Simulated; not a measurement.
The crystal is WS2 (layered bulk) (P6_3/mmc).

```yaml
crystal:
  lattice:
    - [3.11499, 0.00000, 0.00000]
    - [-1.55749, 2.69766, 0.00000]
    - [0.00000, 0.00000, 11.77677]
  atoms:
    - { symbol: W, position: [0.33333, 0.66667, 0.25000] }
    - { symbol: S, position: [0.66667, 0.33333, 0.38351] }
    - { symbol: S, position: [0.66667, 0.33333, 0.11649] }
    - { symbol: W, position: [0.66667, 0.33333, 0.75000] }
    - { symbol: S, position: [0.33333, 0.66667, 0.88351] }
    - { symbol: S, position: [0.33333, 0.66667, 0.61649] }
```

The structure was relaxed with PBEsol-D3(BJ). The runs that relaxed it are not among those shown. Spin-orbit coupling is left out unless a run names it.

Gaps computed with an electronic-structure code without a self-energy: PBEsol 0.66 eV, PBEsol+SOC 0.62 eV and HSE06 1.20 eV.

Estimate the G0W0@PBEsol gap with 9×9×2 mesh, 412 empty bands, screening to 150 eV, PAW set soft_1 files.

About 1.20 eV: on its mesh the run moves the gap from 0.79 eV by +0.41 eV. Among the scalar-relativistic levels given, HSE06 is nearest (+0.00 eV). Spin-orbit coupling is not in that value; its −0.04 eV at the PBEsol level would bring it to about 1.16 eV. Bands and cutoff are finite, so the gap is not at the basis limit. The miss can reach some tenths of an eV and take either sign; the mesh is an error of its own. The 9×9×2 mesh is coarse for this cell (its supercell is 24 Å along the shortest edge). The RPA ε∞ on it, from the PBEsol start, is 7.81 and 14.15; such meshes misread the long-range screening, most where the gap is narrow. The many-body steps are scalar-relativistic: spin-orbit coupling is not in them.

Measured cost of this study's runs, whether or not they are used above (WS2, 6 atoms, cutoff 420 eV), all on 1 × NVIDIA H100 80GB HBM3 (shared by up to 6 runs) with 3 threads of AMD EPYC 7R13 (Zen 3), shared host:

| run | level | k-mesh | empty bands | screening cutoff | frequencies | wall time |
| --- | --- | --- | --- | --- | --- | --- |
| SCF and bands | PBEsol | 12×12×2 | – | – | – | 11 s |
| G0W0 | PBEsol | 9×9×2 | 412 | 150 eV | contour deformation | 1.9 min |
| SCF and bands | HSE06 | 6×6×2 | – | – | – | 29 s |
| SCF and bands | PBEsol, spin-orbit | 12×12×2 | – | – | – | 15 s |

[Paths, hosts, dates, memory and timing lines, banners, echoed tables and standing remarks are left out of the program output.]

[Logs are printed without paths, hosts, clocks, repeated set-up lines and the standing remarks that a program may print on its own settings, such as how far it seeks lower states.]

[Runs of the session that timed out or met a known fault of the program may be left out.]

[Cells called generated may have been cut or substituted from an entry of the Crystallography Open Database or the Materials Project.]

[Hosts, paths, dates, database ids (printed as entryN), source tags and the programs' standing remarks are cut or masked in the printed files.]
